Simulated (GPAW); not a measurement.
# Calculated records

```
! title: The basis that the transmission of an In chain with an O atom on top of one atom needs
! method: GPAW LCAO, PAW setups; Landauer transmission from Green's functions with principal layers (ASE), zero bias (and 1 further level or step)
! program: GPAW 26.7.0
! settings of one run: DZP basis, PBE, grid spacing 0.18 Å, smearing width 0.1 eV, energies (-2, 2, 0.05) eV, broadening 0.0001 eV, 1×1×3 SCF mesh, 13 k-points along the leads, period 8.85 Å, temperature 300 K, bias (0.1, 0.2, 0.5, 1, 1.5, 2) V
! cost: 6 runs, 5.9 min in all on 1 thread of Arm Neoverse V1, shared host (the runs of this entry)
! notes: The geometry was built from estimated bond lengths and not relaxed, so the numbers describe this model structure. The run had no spin polarisation, so a magnetic state, which chains and small molecules with open shells often have, wasn’t tested. Spin-orbit coupling is left out, which matters for the heavy atoms here. The currents use the zero-bias T(E) throughout, which holds only while the bias is small against the distance to the nearest feature.
! conductance: 1.06 G₀
! transmission at the Fermi level, mean of the spins: 1.06
CELL_PARAMETERS angstrom
9.00000 0.00000 0.00000
0.00000 9.00000 0.00000
0.00000 0.00000 32.45000
ATOMIC_POSITIONS crystal
In 0.50000 0.50000 0.04545
In 0.50000 0.50000 0.13636
In 0.50000 0.50000 0.22727
In 0.50000 0.50000 0.31818
In 0.50000 0.50000 0.40909
In 0.50000 0.50000 0.50000
O 0.70396 0.50000 0.50000
In 0.50000 0.50000 0.59091
In 0.50000 0.50000 0.68182
In 0.50000 0.50000 0.77273
In 0.50000 0.50000 0.86364
In 0.50000 0.50000 0.95455
```

[Logs are printed without paths, hosts, clocks, repeated set-up lines and the standing remarks that a program may print on its own settings, such as how far it seeks lower states.]

[Hosts, paths, dates, database ids (printed as entryN), source tags and the programs' standing remarks are cut or masked in the printed files.]
